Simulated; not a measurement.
In doubt: masses and optical values from hybrid runs of this build are listed as unsure (in some of the runs), which bears on the screening that GW takes from such a start.

SnS2 (2H monolayer), computed twice by G0W0.

The cell holds 3 atoms: 1 Sn and 2 S. Cell: a = 3.614 Å, b = 3.614 Å, c = 29.700 Å, α = 90.0°, β = 90.0°, γ = 120.0°. Vacuum lies along c.

```xyz
3
Lattice="3.6144 0.0000 0.0000 -1.8072 3.1302 0.0000 0.0000 0.0000 29.7000" Properties=species:S:1:pos:R:3
Sn    0.0000    2.0868   14.8500
S     1.8072    1.0434   16.4658
S     1.8072    1.0434   13.2342
```

The structure was relaxed with PBE. The runs that relaxed it are not among those shown.

The first (start HSE06, 6×6×1 mesh, 302 empty bands, screening to 54 eV, PAW set soft_1 files; 4 threads of Arm Neoverse V1, shared host) gave, on its mesh: starting gap 1.51 eV, G0W0 gap 2.41 eV, mean of 1 + 4πα/V (set by the cell height) 1.91, 5.1 min.

The second gave: starting gap 0.78 eV, G0W0 gap 2.02 eV, mean of 1 + 4πα/V (set by the cell height) 2.31, 2 min.

Q: What was changed in the input? Choose among start, files, mesh, bands and cutoff, frequency model or another key.

Changed: start from HSE06 to PBE and frequency model from contour deformation to plasmon pole. A jump of this size in the start, with ε∞ moving the other way, marks another functional. Other changes could give like numbers; this is the one that was made.

Limits: not at the basis limit; coarse mesh for a sheet; no spin-orbit coupling.

[Paths, hosts, dates, memory and timing lines, banners, echoed tables and standing remarks are left out of the program output.]

[Logs are printed without paths, hosts, clocks, repeated set-up lines and the standing remarks that a program may print on its own settings, such as how far it seeks lower states.]

[Runs of the session that timed out or met a known fault of the program may be left out.]

[Cells called generated may have been cut or substituted from an entry of the Crystallography Open Database or the Materials Project.]

[Hosts, paths, dates, database ids (printed as entryN), source tags and the programs' standing remarks are cut or masked in the printed files.]
